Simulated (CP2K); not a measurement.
# Inner-shell spectrum of 2-aminothiophene

Where do the core excitations of 2-aminothiophene lie (S L₂,₃ edge), and which settings decide that?

Calculated with CP2K 2026.2; linear-response TDDFT with core-valence separation, all-electron GAPW.

Report form: the programs' logs are mostly left out.

### 1. The starting structure

Bond lengths: N1–C2 1.349 Å, C2–C3 1.377 Å, C3–C4 1.426 Å, C4–C5 1.377 Å, C2–S6 1.710 Å, C5–S6 1.710 Å, N1–H7 1.015 Å, N1–H8 1.016 Å, C3–H9 1.082 Å, C4–H10 1.083 Å, C5–H11 1.081 Å. Angles: N1–C2–C3 127.1°, N1–C2–S6 121.4°, C3–C2–S6 111.5°, C2–N1–H7 119.7°, C2–N1–H8 117.8°, H7–N1–H8 113.4°, C2–C3–C4 112.5°, C2–C3–H9 123.4°, C4–C3–H9 124.1°, C3–C4–C5 111.8°, C3–C4–H10 124.7°, C5–C4–H10 123.5°, C4–C5–S6 111.9°, C4–C5–H11 127.9°.

### 2. Relaxing the start structure

The start structure is a rough guess, built from the bonding pattern.

Input file run.inp:

```
&GLOBAL
  PROJECT mol
  RUN_TYPE GEO_OPT
  PRINT_LEVEL LOW
  PREFERRED_DIAG_LIBRARY SCALAPACK
&END GLOBAL
&MOTION
  &GEO_OPT
    OPTIMIZER BFGS
    MAX_ITER 60
    MAX_FORCE 6.0E-4
    MAX_DR 6.0E-3
    RMS_DR 3.0E-3
  &END GEO_OPT
&END MOTION
&FORCE_EVAL
  &DFT
    BASIS_SET_FILE_NAME BASIS_MOLOPT_UZH
    POTENTIAL_FILE_NAME POTENTIAL_UZH
    CHARGE 0
    &MGRID
      CUTOFF 320
      REL_CUTOFF 40
    &END MGRID
    &SCF
      EPS_SCF 1.0E-6
      MAX_SCF 60
    &END SCF
    &XC
      &XC_FUNCTIONAL PBE
      &END XC_FUNCTIONAL
    &END XC
  &END DFT
  &SUBSYS
    &CELL
      ABC 13 13 13
      PERIODIC XYZ
    &END CELL
    &TOPOLOGY
      &CENTER_COORDINATES
      &END CENTER_COORDINATES
    &END TOPOLOGY
    &COORD
      N     2.085500    0.091300   -0.173700
      C     0.745700    0.157400   -0.035500
      C    -0.177100   -0.783800   -0.434300
      C    -1.516100   -0.397000   -0.131800
      C    -1.566700    0.831100    0.488400
      S    -0.008700    1.504600    0.698900
      H     2.531300   -0.807600   -0.326800
      H     2.650700    0.733200    0.374600
      H     0.091000   -1.709800   -0.926400
      H    -2.394200   -0.988000   -0.360200
      H    -2.441500    1.368600    0.826900
    &END COORD
    &KIND N
      BASIS_SET TZV2P-MOLOPT-PBE-GTH-q5
      POTENTIAL GTH-PBE-q5
    &END KIND
    &KIND C
      BASIS_SET TZV2P-MOLOPT-PBE-GTH-q4
      POTENTIAL GTH-PBE-q4
    &END KIND
    &KIND S
      BASIS_SET TZV2P-MOLOPT-PBE-GTH-q6
      POTENTIAL GTH-PBE-q6
    &END KIND
    &KIND H
      BASIS_SET TZV2P-MOLOPT-PBE-GTH-q1
      POTENTIAL GTH-PBE-q1
    &END KIND
  &END SUBSYS
&END FORCE_EVAL
```

Command:

```sh
$ OMP_NUM_THREADS=2 cp2k.psmp -i run.inp -o run.out
```

The job ended after 7.7 min (2 threads of Arm Neoverse V1, shared host; peak memory 1.2 GiB).

The optimisation converged. Bond lengths (Å): N1–C2 1.400, C2–C3 1.381, C2–S6 1.738, C3–C4 1.426, C4–C5 1.372, C5–S6 1.731, N–H 1.017, C–H 1.085 to 1.089.

### 3. S L₂,₃ edge, PBEh(45%), aug-cc-pVDZ

One atom of each bonding pattern is excited: S6 (bonded to 2 C).

Input file run.inp:

```
&GLOBAL
  PROJECT mol
  RUN_TYPE ENERGY
  PRINT_LEVEL LOW
  PREFERRED_DIAG_LIBRARY SCALAPACK
&END GLOBAL
&FORCE_EVAL
  &DFT
    BASIS_SET_FILE_NAME EMSL_BASIS_SETS
    POTENTIAL_FILE_NAME POTENTIAL
    AUTO_BASIS RI_XAS MEDIUM
    CHARGE 0
    &MGRID
      CUTOFF 300
      REL_CUTOFF 50
      NGRIDS 5
    &END MGRID
    &QS
      METHOD GAPW
    &END QS
    &POISSON
      PERIODIC NONE
      PSOLVER WAVELET
    &END POISSON
    &SCF
      SCF_GUESS ATOMIC
      EPS_SCF 1.0E-07
      MAX_SCF 60
    &END SCF
    &RELATIVISTIC
      METHOD ZORA
      ZORA_TYPE MP
      TRANSFORMATION ATOM
    &END RELATIVISTIC
    &XC
      &XC_FUNCTIONAL
        &HYB_GGA_XC_PBEH
          _BETA 0.45
        &END HYB_GGA_XC_PBEH
      &END XC_FUNCTIONAL
      &HF
        FRACTION 0.45
        &MEMORY
          MAX_MEMORY 4800
        &END MEMORY
      &END HF
    &END XC
    &XAS_TDP
      &DONOR_STATES
        DEFINE_EXCITED BY_INDEX
        ATOM_LIST 6
        STATE_TYPES 2p
        N_SEARCH 10
        LOCALIZE
      &END DONOR_STATES
      TAMM_DANCOFF T
      N_EXCITED 16
      EXCITATIONS RCS_SINGLET
      EXCITATIONS RCS_TRIPLET
      SOC
      GRID S 150 200
      &KERNEL
        RI_REGION 3
        &XC_FUNCTIONAL
          &HYB_GGA_XC_PBEH
            _BETA 0.45
          &END HYB_GGA_XC_PBEH
        &END XC_FUNCTIONAL
        &EXACT_EXCHANGE
          FRACTION 0.45
        &END EXACT_EXCHANGE
      &END KERNEL
    &END XAS_TDP
    &LOCALIZE
    &END LOCALIZE
  &END DFT
  &SUBSYS
    &CELL
      ABC 14 14 14
      PERIODIC NONE
    &END CELL
    &TOPOLOGY
      &CENTER_COORDINATES
      &END CENTER_COORDINATES
    &END TOPOLOGY
    &COORD
      N     2.139198    0.160094   -0.228646
      C     0.753097    0.162851   -0.029882
      C    -0.173539   -0.783719   -0.419942
      C    -1.512811   -0.389740   -0.130044
      C    -1.598709    0.838133    0.476559
      S    -0.030513    1.541119    0.681982
      H     2.505031   -0.764677   -0.442168
      H     2.677157    0.590482    0.519706
      H     0.101449   -1.724874   -0.893034
      H    -2.383206   -1.003779   -0.353595
      H    -2.477154    1.374113    0.819064
    &END COORD
    &KIND N
      BASIS_SET aug-cc-pVDZ
      POTENTIAL ALL
    &END KIND
    &KIND C
      BASIS_SET aug-cc-pVDZ
      POTENTIAL ALL
    &END KIND
    &KIND S
      BASIS_SET aug-cc-pVDZ
      POTENTIAL ALL
    &END KIND
    &KIND H
      BASIS_SET aug-cc-pVDZ
      POTENTIAL ALL
    &END KIND
  &END SUBSYS
&END FORCE_EVAL
```

Run time: 94 s. Hardware: 2 threads; peak memory 2.2 GiB; 2.7 min of CPU time.

187 basis functions. The leading line of an atom is its first one with 35 % of the strongest within 2.5 eV of its lowest line over the strength cut. The first lines with a strength over 0.0003, states within 0.01 eV together:

| atom | energy (eV) | states | strength, one atom |
| --- | --- | --- | --- |
| S6 (bonded to 2 C) | 164.23 | 2 | 0.0021 |
|  | 164.43 | 1 | 0.0010 |
|  | 164.81 | 2 | 0.0005 |
|  | 164.92 | 1 | 0.0009 |
|  | 165.34 | 1 | 0.0016 |
|  | 165.57 | 1 | 0.0025 |
|  | 165.98 | 1 | 0.0006 |

Broadened with Gaussians of full width 0.5 eV, alike atoms added (oscillator strength per eV; rows of zeros left out):

| E (eV) | sum |
| --- | --- |
| 164.00 | 0.003 |
| 164.25 | 0.005 |
| 164.50 | 0.005 |
| 164.75 | 0.003 |
| 165.00 | 0.003 |
| 165.25 | 0.005 |
| 165.50 | 0.007 |
| 165.75 | 0.010 |
| 166.00 | 0.019 |
| 166.25 | 0.014 |
| 166.50 | 0.007 |
| 166.75 | 0.007 |
| 167.00 | 0.013 |
| 167.25 | 0.018 |
| 167.50 | 0.010 |
| 167.75 | 0.008 |
| 168.00 | 0.010 |
| 168.25 | 0.009 |
| 168.50 | 0.005 |
| 168.75 | 0.003 |
| 169.00 | 0.004 |
| 169.25 | 0.004 |
| 169.50 | 0.003 |
| 169.75 | 0.001 |
| 170.00 | 0.001 |
| 170.25 | 0.001 |

### 4. GW2X correction, S L₂,₃ edge

Changed: GW2X switched on. The orbitals of the earlier run with this functional and basis are copied in, so most of the SCF is skipped.

run.inp: that of step 3 with these lines changed.

```diff
@@ -25,3 +25,3 @@
     &SCF
-      SCF_GUESS ATOMIC
+      SCF_GUESS RESTART
       EPS_SCF 1.0E-07
@@ -72,2 +72,4 @@
       &END KERNEL
+      &GW2X
+      &END GW2X
     &END XAS_TDP
```

Elapsed: 32 s, on 2 threads; peak memory 2.3 GiB; 55 s of CPU time.

The closing ENERGY line (-608.007 Ha) differs from the SCF total energy (-609.709 Ha); it is printed after the GW2X step and isn't used here.

The lowest line over the strength cut lies at 167.24 eV, against 164.23 eV (PBEh(45%), aug-cc-pVDZ).

Core ionisation energies at this level: S6 170.93/171.02/172.07 eV; the 2p½ level lies 1.09 eV above the 2p3/2 pair.

### 5. Another functional, S L₂,₃ edge

Changed: functional from PBEh(45%) to PBEh(60%).

run.inp: that of step 3 with these lines changed.

```diff
@@ -37,3 +37,3 @@
         &HYB_GGA_XC_PBEH
-          _BETA 0.45
+          _BETA 0.60
         &END HYB_GGA_XC_PBEH
@@ -41,3 +41,3 @@
       &HF
-        FRACTION 0.45
+        FRACTION 0.6
         &MEMORY
@@ -65,3 +65,3 @@
           &HYB_GGA_XC_PBEH
-            _BETA 0.45
+            _BETA 0.60
           &END HYB_GGA_XC_PBEH
@@ -69,3 +69,3 @@
         &EXACT_EXCHANGE
-          FRACTION 0.45
+          FRACTION 0.6
         &END EXACT_EXCHANGE
```

Elapsed: 99 s, on 2 threads; peak memory 2.2 GiB.

The lowest line over the strength cut lies at 166.99 eV, against 164.23 eV (PBEh(45%), aug-cc-pVDZ).

### 6. Another basis, S L₂,₃ edge

Changed: basis from aug-cc-pVDZ to 6-31G*.

run.inp: that of step 3 with these lines changed.

```diff
@@ -99,3 +99,3 @@
     &KIND N
-      BASIS_SET aug-cc-pVDZ
+      BASIS_SET 6-31G*
       POTENTIAL ALL
@@ -103,3 +103,3 @@
     &KIND C
-      BASIS_SET aug-cc-pVDZ
+      BASIS_SET 6-31G*
       POTENTIAL ALL
@@ -107,3 +107,3 @@
     &KIND S
-      BASIS_SET aug-cc-pVDZ
+      BASIS_SET 6-31G*
       POTENTIAL ALL
@@ -111,3 +111,3 @@
     &KIND H
-      BASIS_SET aug-cc-pVDZ
+      BASIS_SET 6-31G*
       POTENTIAL ALL
```

The job ended after 49 s (2 threads; peak memory 1.5 GiB).

The lowest line over the strength cut lies at 163.78 eV, against 164.23 eV (PBEh(45%), aug-cc-pVDZ).

| atom | energy (eV) | states | strength, one atom |
| --- | --- | --- | --- |
| S6 (bonded to 2 C) | 163.78 | 1 | 0.0031 |
|  | 164.00 | 1 | 0.0018 |
|  | 164.68 | 2 | 0.0006 |
|  | 164.75 | 1 | 0.0003 |

### 7. The S L₂,₃ edge level by level

| level | exact exchange (%) | S6 (eV) |
| --- | --- | --- |
| PBEh(45%) | 45 | 164.3 |
| PBEh(60%) | 60 | 167.1 |
| PBEh(45%) + GW2X | 45 | 167.3 |

First maxima of the broadened partial spectra.

### 8. Summary of results

```
S L₂,₃ edge, leading lines, PBEh(45%) + GW2X : S6 167.24 eV
```

Lines are vertical, at one geometry, with no vibrational structure. GW2X ionisation energies and lines can be off by 1 to 2 eV either way, and a good line position may hide errors that cancel. Rydberg lines, and the discretised continuum above threshold, depend on the basis and the box.

[Logs are printed without paths, hosts, clocks, repeated set-up lines and the standing remarks that a program may print on its own settings, such as how far it seeks lower states.]

[Hosts, paths, dates, database ids (printed as entryN), source tags and the programs' standing remarks are cut or masked in the printed files.]
